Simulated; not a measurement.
# What LaYN2 (built on the sites of a database entry of LaN) distorts into, part 2 of 3

Wanted: the energy along a soft mode of LaYN2 (built on the sites of a database entry of LaN) and the structure at the end.

DFT PBEsol, scalar-relativistic, plane waves, PAW.

So far, highest frequency on the path or at a solved wavevector (cm⁻¹): step 2 (phonons on a q mesh) 617. Also lowest frequency on the path (cm⁻¹): step 2 -92.0.

The structure was built from a prototype and need not be the compound's stable phase.

### Step 6. Relaxing from the distorted cell

Starting from the lowest point found, all atoms and the cell are let go, so that strain and other modes of the same symmetry can join in.

Contents of input.yaml:

```yaml
crystal:
  lattice:
    - [0.0, 0.0, -3.5512200947]
    - [-4.314313782, -4.314313782, 0.0]
    - [-4.314313782, 4.314313782, 0.0]
  atoms:
    - { symbol: La, position: [0.7202529259, 0.2230295858, 0.2230295858] }
    - { symbol: La, position: [0.7202529259, 0.7769704142, 0.7769704142] }
    - { symbol: "Y", position: [0.2371342066, 0.7244673071, 0.2755326929] }
    - { symbol: "Y", position: [0.2371342066, 0.2755326929, 0.7244673071] }
    - { symbol: "N", position: [0.0213064337, 0.0, 0.5] }
    - { symbol: "N", position: [0.0213064337, 0.5, 0.0] }
    - { symbol: "N", position: [0.19026245, 0.0, 0.0] }
    - { symbol: "N", position: [-0.1476495825, 0.5, 0.5] }
kpoints:
  mp_grid: { grid: [6, 4, 4] }
hamiltonian:
  xc: pbesol
scf:
  occupations: { method: fixed }
output:
  forces: true
  stress: true
  eigenvalues: true
relax:
  adjacent_minimum: "off"
  f_tol: 0.002
  max_steps: 120
  cell: { stress_tol: 0.03 }
```

On the command line:

```console
> dft run input.yaml --threads 8 --pin off --max-ram 14336MiB --backend cpu --events-out ev --progress --plain --runs-dir out
```

Numbers of over 12 decimals in the logs are rounded to 6 here.

The log of the run:

```text
[...]
Crystal: 8 atoms, lattice volume = 132.200 Å³
Basis set: ecut = 420 eV, 2575 PW (Γ), exchange–correlation on 48×90×90 points (8 copies of the dense FFT grid, shifted against one another)
Bands: 40, of which v1, the nominal top of the filled ones, is band 32 counted from 1 (31 counted from 0)
Symmetry: 4 space group operations
[...]
k-points: 28 of 96 (time reversal used)
[...]
SCF iter   1: F=—  HF=-21437.460419 eV  |F-HF|=—  |Δ(HF+E_count)|=         —  Δρ=1.17e-2  dr2=2.01e-1  ethr=1.77e-3  ⟨swp⟩=4.1  Hψ=3860  notcnv=0  defer=150
[...]
SCF iter   9: F=-21437.423567 eV  HF=-21437.423567 eV  |F-HF|=3.66e-9  |Δ(HF+E_count)|=   4.75e-9  Δρ=3.04e-6  dr2=1.16e-8  ethr=1.56e-10  ⟨swp⟩=15.2  Hψ=5845  notcnv=0
SCF 1 converged in 9 iterations: F = -21437.423567 eV  dr2 = 1.16e-8
[...]
relax step   1: F+E_penalty+E_count = -21437.42356728 eV  Δ(F+E_penalty+E_count) = +0.000e0 eV  max|allowed force component| = 6.038e-1 eV/Å  Δτ_max = 0.0000 Å  P = -1.445 GPa  Ω = 132.200 Å³  (9 SCF iters, dr2 threshold 1.00e-7 eV, accepted)
Crystal: 8 atoms, lattice volume = 128.507 Å³
Basis set: ecut = 420 eV, 2511 PW (Γ), exchange–correlation on 48×90×90 points (8 copies of the dense FFT grid, shifted against one another)
[...]
iter 1 solved again at ethr=1.84e-4 eV; its pass at ethr=3.10e-3 eV (dr2=1.18e-1 eV) is discarded
[...]
SCF iter   7: F=-21437.762030 eV  HF=-21437.762031 eV  |F-HF|=1.88e-7  |Δ(HF+E_count)|=   1.49e-6  Δρ=1.40e-5  dr2=3.09e-7  ethr=1.25e-9  ⟨swp⟩=16.9  Hψ=8536  notcnv=0
SCF 2 converged in 7 iterations: F = -21437.762030 eV  dr2 = 3.09e-7
relax step   2: F+E_penalty+E_count = -21437.76203047 eV  Δ(F+E_penalty+E_count) = -3.385e-1 eV  max|allowed force component| = 6.534e-1 eV/Å  Δτ_max = 0.1938 Å  P = +2.692 GPa  Ω = 128.507 Å³  energy of the carried Pulay correction = +6.546e-3 eV  (7 SCF iters, dr2 threshold 8.00e-7 eV, accepted)
Crystal: 8 atoms, lattice volume = 127.559 Å³
Basis set: ecut = 420 eV, 2473 PW (Γ), exchange–correlation on 48×90×90 points (8 copies of the dense FFT grid, shifted against one another)
[...]
SCF iter   7: F=-21438.019027 eV  HF=-21438.019027 eV  |F-HF|=5.17e-9  |Δ(HF+E_count)|=   7.32e-7  Δρ=1.39e-5  dr2=1.96e-7  ethr=1.25e-9  ⟨swp⟩=18.3  Hψ=9456  notcnv=0
SCF 3 converged in 7 iterations: F = -21438.019027 eV  dr2 = 1.96e-7
relax step   3: F+E_penalty+E_count = -21438.01902698 eV  Δ(F+E_penalty+E_count) = -2.570e-1 eV  max|allowed force component| = 4.380e-1 eV/Å  Δτ_max = 0.1954 Å  P = +3.231 GPa  Ω = 127.559 Å³  energy of the carried Pulay correction = +8.256e-3 eV  (7 SCF iters, dr2 threshold 8.00e-7 eV, accepted)
[... from here on, the SCF cycles and remarks between the steps are left out ...]
relax step   4: F+E_penalty+E_count = -21438.18046802 eV  Δ(F+E_penalty+E_count) = -1.614e-1 eV  max|allowed force component| = 3.701e-1 eV/Å  Δτ_max = 0.2000 Å  P = +2.540 GPa  Ω = 126.928 Å³  energy of the carried Pulay correction = +9.401e-3 eV  (8 SCF iters, dr2 threshold 8.00e-7 eV, accepted)
relax step   5: F+E_penalty+E_count = -21438.20292523 eV  Δ(F+E_penalty+E_count) = -2.246e-2 eV  max|allowed force component| = 6.926e-1 eV/Å  Δτ_max = 0.0653 Å  P = -0.271 GPa  Ω = 129.739 Å³  energy of the carried Pulay correction = +4.342e-3 eV  (7 SCF iters, dr2 threshold 8.00e-7 eV, accepted)
relax step   6: F+E_penalty+E_count = -21438.24168174 eV  Δ(F+E_penalty+E_count) = -3.876e-2 eV  max|allowed force component| = 4.631e-1 eV/Å  Δτ_max = 0.1513 Å  P = +1.341 GPa  Ω = 128.817 Å³  energy of the carried Pulay correction = +5.990e-3 eV  (8 SCF iters, dr2 threshold 8.00e-7 eV, accepted)
relax step   7: F+E_penalty+E_count = -21438.32954078 eV  Δ(F+E_penalty+E_count) = -8.786e-2 eV  max|allowed force component| = 2.391e-1 eV/Å  Δτ_max = 0.2000 Å  P = +0.590 GPa  Ω = 129.877 Å³  energy of the carried Pulay correction = +4.096e-3 eV  (8 SCF iters, dr2 threshold 8.00e-7 eV, accepted)
relax step   8: F+E_penalty+E_count = -21438.38219538 eV  Δ(F+E_penalty+E_count) = -5.265e-2 eV  max|allowed force component| = 3.406e-1 eV/Å  Δτ_max = 0.1953 Å  P = -0.032 GPa  Ω = 130.921 Å³  energy of the carried Pulay correction = +2.247e-3 eV  (7 SCF iters, dr2 threshold 8.00e-7 eV, accepted)
relax step   9: F+E_penalty+E_count = -21438.43760288 eV  Δ(F+E_penalty+E_count) = -5.541e-2 eV  max|allowed force component| = 6.545e-1 eV/Å  Δτ_max = 0.1970 Å  P = -0.700 GPa  Ω = 131.843 Å³  energy of the carried Pulay correction = +6.240e-4 eV  (7 SCF iters, dr2 threshold 8.00e-7 eV, accepted)
relax step  10: F+E_penalty+E_count = -21438.60838375 eV  Δ(F+E_penalty+E_count) = -1.708e-1 eV  max|allowed force component| = 4.208e-1 eV/Å  Δτ_max = 0.2000 Å  P = +0.263 GPa  Ω = 131.394 Å³  energy of the carried Pulay correction = +1.412e-3 eV  (8 SCF iters, dr2 threshold 8.00e-7 eV, accepted)
relax step  11: F+E_penalty+E_count = -21438.68836720 eV  Δ(F+E_penalty+E_count) = -7.998e-2 eV  max|allowed force component| = 4.527e-1 eV/Å  Δτ_max = 0.1952 Å  P = +0.004 GPa  Ω = 131.091 Å³  energy of the carried Pulay correction = +1.947e-3 eV  (9 SCF iters, dr2 threshold 8.00e-7 eV, accepted)
relax step  12: F+E_penalty+E_count = -21438.73194888 eV  Δ(F+E_penalty+E_count) = -4.358e-2 eV  max|allowed force component| = 1.049e-1 eV/Å  Δτ_max = 0.1726 Å  P = -0.241 GPa  Ω = 130.873 Å³  energy of the carried Pulay correction = +2.332e-3 eV  (7 SCF iters, dr2 threshold 8.00e-7 eV, accepted)
relax step  13: F+E_penalty+E_count = -21438.73496721 eV  Δ(F+E_penalty+E_count) = -3.018e-3 eV  max|allowed force component| = 5.796e-2 eV/Å  Δτ_max = 0.0302 Å  P = +0.032 GPa  Ω = 130.924 Å³  energy of the carried Pulay correction = +2.241e-3 eV  (7 SCF iters, dr2 threshold 8.00e-7 eV, accepted)
relax step  14: F+E_penalty+E_count = -21438.73634891 eV  Δ(F+E_penalty+E_count) = -1.382e-3 eV  max|allowed force component| = 1.391e-2 eV/Å  Δτ_max = 0.0137 Å  P = -0.005 GPa  Ω = 130.829 Å³  energy of the carried Pulay correction = +2.409e-3 eV  (6 SCF iters, dr2 threshold 2.10e-7 eV, accepted)
relax step  15: F+E_penalty+E_count = -21438.73653225 eV  Δ(F+E_penalty+E_count) = -1.833e-4 eV  max|allowed force component| = 4.087e-3 eV/Å  Δτ_max = 0.0012 Å  P = -0.005 GPa  Ω = 130.793 Å³  energy of the carried Pulay correction = +2.472e-3 eV  (6 SCF iters, dr2 threshold 7.99e-8 eV, accepted)
relax step  16: F+E_penalty+E_count = -21438.73654783 eV  Δ(F+E_penalty+E_count) = -1.558e-5 eV  max|allowed force component| = 1.031e-3 eV/Å  Δτ_max = 0.0002 Å  P = +0.001 GPa  Ω = 130.791 Å³  energy of the carried Pulay correction = +2.476e-3 eV  (4 SCF iters, dr2 threshold 1.06e-8 eV, accepted)
relax step  17: F+E_penalty+E_count = -21438.81571043 eV  Δ(F+E_penalty+E_count) = -7.916e-2 eV  max|allowed force component| = 3.141e-3 eV/Å  Δτ_max = 0.0000 Å  P = +0.639 GPa  Ω = 130.791 Å³  stress off target by 1.61e0 GPa  SCF on the basis re-selected at this cell (its energy is not comparable with the rows above)  (8 SCF iters)
relax step  18: F+E_penalty+E_count = -21438.81935698 eV  Δ(F+E_penalty+E_count) = -3.647e-3 eV  max|allowed force component| = 3.131e-2 eV/Å  Δτ_max = 0.0160 Å  P = -0.328 GPa  Ω = 131.562 Å³  energy of the carried Pulay correction = -1.316e-3 eV  (6 SCF iters, dr2 threshold 8.00e-7 eV, accepted)
relax step  19: F+E_penalty+E_count = -21438.82056336 eV  Δ(F+E_penalty+E_count) = -1.206e-3 eV  max|allowed force component| = 5.914e-3 eV/Å  Δτ_max = 0.0042 Å  P = +0.014 GPa  Ω = 131.192 Å³  energy of the carried Pulay correction = -6.745e-4 eV  (6 SCF iters, dr2 threshold 5.33e-7 eV, accepted)
relax step  20: F+E_penalty+E_count = -21438.82053310 eV  Δ(F+E_penalty+E_count) = +3.026e-5 eV  max|allowed force component| = 1.890e-4 eV/Å  Δτ_max = 0.0011 Å  P = +0.002 GPa  Ω = 131.217 Å³  energy of the carried Pulay correction = -7.174e-4 eV  (6 SCF iters, dr2 threshold 2.19e-9 eV, accepted)
relax step  21: F+E_penalty+E_count = -21438.82122044 eV  Δ(F+E_penalty+E_count) = -6.873e-4 eV  max|allowed force component| = 2.614e-4 eV/Å  Δτ_max = 0.0000 Å  P = +0.012 GPa  Ω = 131.217 Å³  stress off target by 3.73e-2 GPa  SCF on the basis re-selected at this cell (its energy is not comparable with the rows above)  (5 SCF iters)
relax step  22: F+E_penalty+E_count = -21438.82121126 eV  Δ(F+E_penalty+E_count) = +9.173e-6 eV  max|allowed force component| = 1.953e-4 eV/Å  Δτ_max = 0.0005 Å  P = -0.000 GPa  Ω = 131.224 Å³  energy of the carried Pulay correction = -1.280e-5 eV  (5 SCF iters, dr2 threshold 3.47e-9 eV, accepted)
[...]
SCF iter   1: F=—  HF=-21438.821225 eV  |F-HF|=—  |Δ(HF+E_count)|=         —  Δρ=1.21e-6  dr2=5.91e-10  ethr=3.39e-8  ⟨swp⟩=3.4  Hψ=6973  notcnv=0  defer=167
eigensolver tolerance schedule: the retry pair's looser diagonalisation over-reported the residual by 36737.11 of it (diagonalisation noise at 0.67 of the residual, at the tolerance the schedule requests for it); recorded, not acted on — ethr = c·dr2/N_el stays at c = 1.0e-1
SCF iter   2: F=—  HF=-21438.821233 eV  |F-HF|=—  |Δ(HF+E_count)|=   7.97e-6  Δρ=7.04e-7  dr2=2.10e-10  ethr=1.00e-12  ⟨swp⟩=3.6  Hψ=3025  notcnv=0  defer=153
[...]
SCF iter   4: F=-21438.821233 eV  HF=-21438.821233 eV  |F-HF|=1.09e-11  |Δ(HF+E_count)|=  8.73e-11  Δρ=1.27e-7  dr2=1.14e-11  ethr=1.00e-12  ⟨swp⟩=16.1  Hψ=6939  notcnv=0
SCF 23 converged in 4 iterations: F = -21438.821233 eV  dr2 = 1.14e-11
relax step  23: F+E_penalty+E_count = -21438.82123344 eV  Δ(F+E_penalty+E_count) = -2.218e-5 eV  max|allowed force component| = 2.014e-4 eV/Å  Δτ_max = 0.0000 Å  P = -0.000 GPa  Ω = 131.224 Å³  stress off target by 9.40e-4 GPa  SCF on the basis re-selected at this cell (its energy is not comparable with the rows above)  (4 SCF iters)
[...]
SCF converged after 4 iterations
Free energy (F): -21438.821233 eV
[...]
Internal energy: -21438.821233 eV  (E = F + TS)
E sigma→0 (E₀):  -21438.821233 eV
Fermi energy:    12.169987 eV
[...]
--- Forces (eV/Å), atoms counted from 1 ---
  atom   1  La    -0.00001390     0.00000000     0.00014500
  atom   2  La     0.00001390     0.00000000     0.00014500
  atom   3  Y      0.00000000     0.00008188     0.00009183
  atom   4  Y      0.00000000    -0.00008188     0.00009183
  atom   5  N      0.00000000    -0.00000000    -0.00007830
  atom   6  N      0.00000000    -0.00000000    -0.00007830
  atom   7  N      0.00000000    -0.00000000    -0.00011460
  atom   8  N      0.00000000    -0.00000000    -0.00020120
  max |Σ_I F_I| component: 1.26e-6 eV/Å
--- Stress (GPa, compression-positive) ---
       -0.000940       0.000000      -0.000000
        0.000000      -0.000059       0.000000
       -0.000000       0.000000       0.000233
  P = ⅓ Tr σ = -0.0003 GPa (-0.003 kbar)
--- Band table (eV; the first three rows and the last of 28) ---
  k-point 0: bands = [... 28 lower, 11.0924, 11.5626, 11.6281, 11.6856, 12.6748, 14.6389, 14.9646, 15.1325, ... 4 higher]
  k-point 1: bands = [... 28 lower, 10.9099, 11.0633, 11.3589, 11.4523, 12.8540, 14.5036, 14.9161, 15.1090, ... 4 higher]
  k-point 2: bands = [... 28 lower, 10.5686, 10.5686, 10.9373, 10.9374, 13.7212, 13.7214, 14.6525, 14.6525, ... 4 higher]
  k-point 27: bands = [... 28 lower, 10.8645, 11.0472, 11.9589, 12.1700, 12.1991, 13.1808, 15.6849, 15.9138, ... 4 higher]
--- Relaxed structure (20 steps of the walk, 20 accepted, 3 SCFs on fresh bases) ---
  F+E_penalty+E_count = -21438.82123344 eV   max|allowed force component| = 2.014e-4 eV/Å   (the final SCF, on the basis selected at the relaxed cell)
  cell:  # Å, volume = 131.2245 Å³
    - [0.0, 0.0, -3.623156]
    - [-4.992251, -3.627450, 0.0]
    - [-4.992251, 3.627450, 0.0]
  atoms:
    - { symbol: La, position: [0.650733, 0.250002, 0.250002] }
    - { symbol: La, position: [0.650733, 0.749998, 0.749998] }
    - { symbol: Y, position: [0.154065, 0.750004, 0.249996] }
    - { symbol: Y, position: [0.154065, 0.249996, 0.750004] }
    - { symbol: N, position: [0.127234, -5.551115123125783e-17, 0.5] }
    - { symbol: N, position: [0.127234, 0.5, -5.551115123125783e-17] }
    - { symbol: N, position: [0.567981, -1.947602159077881e-19, -1.947602159077881e-19] }
    - { symbol: N, position: [-0.432044, 0.5, 0.5] }
```

Run time: 64 s. Hardware: 8 threads of Arm Neoverse V1, shared host; peak memory 0.69 GiB.

The steps of the relaxation (22 of 23):

```csv
step,energy less that of the first step (eV),largest force component (eV/Å),pressure (GPa),volume (Å³)
1,0.0000,0.6038,-1.45,132.20
2,-0.3385,0.6534,2.69,128.51
3,-0.5955,0.4380,3.23,127.56
4,-0.7569,0.3701,2.54,126.93
5,-0.7794,0.6926,-0.27,129.74
6,-0.8181,0.4631,1.34,128.82
7,-0.9060,0.2391,0.59,129.88
8,-0.9586,0.3406,-0.03,130.92
9,-1.0140,0.6545,-0.70,131.84
10,-1.1848,0.4208,0.26,131.39
11,-1.2648,0.4527,0.00,131.09
13,-1.3114,0.0580,0.03,130.92
14,-1.3128,0.0139,-0.01,130.83
15,-1.3130,0.0041,0.00,130.79
16,-1.3130,0.0010,0.00,130.79
17*,-1.3921,0.0031,0.64,130.79
18,-1.3958,0.0313,-0.33,131.56
19,-1.3970,0.0059,0.01,131.19
20,-1.3970,0.0002,0.00,131.22
21*,-1.3977,0.0003,0.01,131.22
22,-1.3976,0.0002,0.00,131.22
23*,-1.3977,0.0002,0.00,131.22
```

Relaxation steps marked * repeat the geometry before them on a plane-wave basis chosen anew for their cell, so energy and pressure can jump there. Other such steps can lie between the rows shown.

The run keeps the 4 symmetry operations that it works with, so distortions that break them were not tested.

```csv
cell as run,before,after,change
a (Å),3.551,3.623,+2.0 %
b (Å),6.101,6.171,+1.1 %
c (Å),6.101,6.171,+1.1 %
α (°),90.00,72.01,-20.0 %
volume (Å³/atom),16.52,16.40,-0.7 %
```

The atoms that moved most (Å, as changes of fractional coordinates times the final cell):

```csv
atom,dx,dy,dz,length
N7,0.000,0.000,-1.369,1.369
N8,0.000,0.000,1.030,1.030
N5,0.000,0.000,-0.384,0.384
N6,0.000,0.000,-0.384,0.384
La2,0.269,0.000,0.252,0.369
La1,-0.269,0.000,0.252,0.369
Y4,0.000,0.185,0.301,0.353
Y3,0.000,-0.185,0.301,0.353
```

Final coordinates:

```
La Y N
1.0
     0.00000    0.00000   -3.62316
    -4.99225   -3.62745    0.00000
    -4.99225    3.62745    0.00000
La Y N
2 2 4
Direct
  0.65073 0.25000 0.25000
  0.65073 0.75000 0.75000
  0.15407 0.75000 0.25000
  0.15407 0.25000 0.75000
  0.12723 0.00000 0.50000
  0.12723 0.50000 0.00000
  0.56798 0.00000 0.00000
  0.56796 0.50000 0.50000
```

Numbers from this step:

```
pressure          : -2.55e-4 GPa
gap on the k-mesh : 0.02909 eV
volume per atom   : 16.40 Å³
```

The distorted start has space group Cmm2; the relaxation ends in Pmm2.

### Step 7. The new phase in its own primitive cell

The relaxed structure is symmetrised, reduced to its primitive cell and relaxed tightly, as its phonons need.

System of this step: LaYN2 (built on the sites of a database entry of LaN). Symmetry: Pmm2, No. 25, orthorhombic system. The conventional cell has a = 3.627 Å, b = 4.992 Å, c = 3.623 Å, α = 90.00°, β = 90.00°, γ = 90.00°. Nearest to La lie 6 N at 2.50 to 2.62 Å. Nearest to Y lie 6 N at 2.35 to 2.79 Å. Nearest to N lie 2 Y at 2.50 Å and 4 La at 2.50 to 2.62 Å. Nearest to N lie 4 Y at 2.35 to 2.79 Å and 2 La at 2.51 Å. Farther neighbours and most contacts between anions are not listed.

Contents of input.yaml:

```yaml
crystal:
  lattice:
    - [3.6274495237, 0.0, 0.0]
    - [0.0, 4.9922507376, 0.0]
    - [0.0, 0.0, 3.6231562099]
  atoms:
    - { symbol: La, position: [0.0, 0.5, 0.6507326648] }
    - { symbol: "Y", position: [0.5, 0.0, 0.1540650618] }
    - { symbol: "N", position: [0.5, 0.5, 0.12723381] }
    - { symbol: "N", position: [0.0, 0.0, 0.5679684634] }
kpoints:
  mp_grid: { grid: [10, 8, 10] }
hamiltonian:
  xc: pbesol
scf:
  occupations: { method: fixed }
output:
  forces: true
  stress: true
  eigenvalues: true
relax:
  adjacent_minimum: "off"
  f_tol: 0.001
  max_steps: 60
  cell: { stress_tol: 0.01 }
```

The log of the run:

```text
[...]
Crystal: 4 atoms, lattice volume = 65.612 Å³
Basis set: ecut = 420 eV, 1273 PW (Γ), exchange–correlation on 50×72×50 points (8 copies of the dense FFT grid, shifted against one another)
Bands: 20, of which v1, the nominal top of the filled ones, is band 16 counted from 1 (15 counted from 0)
Symmetry: 4 space group operations
[...]
k-points: 180 of 800 (time reversal used)
[...]
--- Relaxed structure (7 steps of the walk, 6 accepted, 1 SCFs on fresh bases) ---
[...]
cell:  # Å, volume = 65.6510 Å³
    - [3.628998, 0, 0]
    - [0, 4.989552, 0]
    - [0, 0, 3.625708]
  atoms:
    - { symbol: La, position: [0, 0.5, 0.651184] }
    - { symbol: Y, position: [0.500000, 0, 0.154621] }
    - { symbol: N, position: [0.500000, 0.5, 0.126308] }
    - { symbol: N, position: [0, 0, 0.567887] }
[key lines of the parts left out:]
SCF converged after 6 iterations
Free energy (F): -10719.410304 eV
Fermi energy:    12.167427 eV
P = ⅓ Tr σ = 0.0062 GPa (0.062 kbar)
```

It took 37 s on 8 threads; peak memory 0.7 GiB.

Little changed from the start: no atom moved by 0.005 Å and no cell edge by 0.1 %.

This step gave:

| Property | Result |
| --- | --- |
| pressure | 0.006195 GPa |
| volume per atom | 16.41 Å³ |
| gap on the k-mesh | 0 eV |

The largest force component left is 0.44 meV/Å and the pressure is 0.006 GPa, within the tolerances set. The cell now holds 16.41 Å³/atom.

(Part 2 of 3 ends here.)

[Logs are printed without paths, hosts, clocks, repeated set-up lines and the standing remarks that a program may print on its own settings, such as how far it seeks lower states.]

[Hosts, paths, dates, database ids (printed as entryN), source tags and the programs' standing remarks are cut or masked in the printed files.]
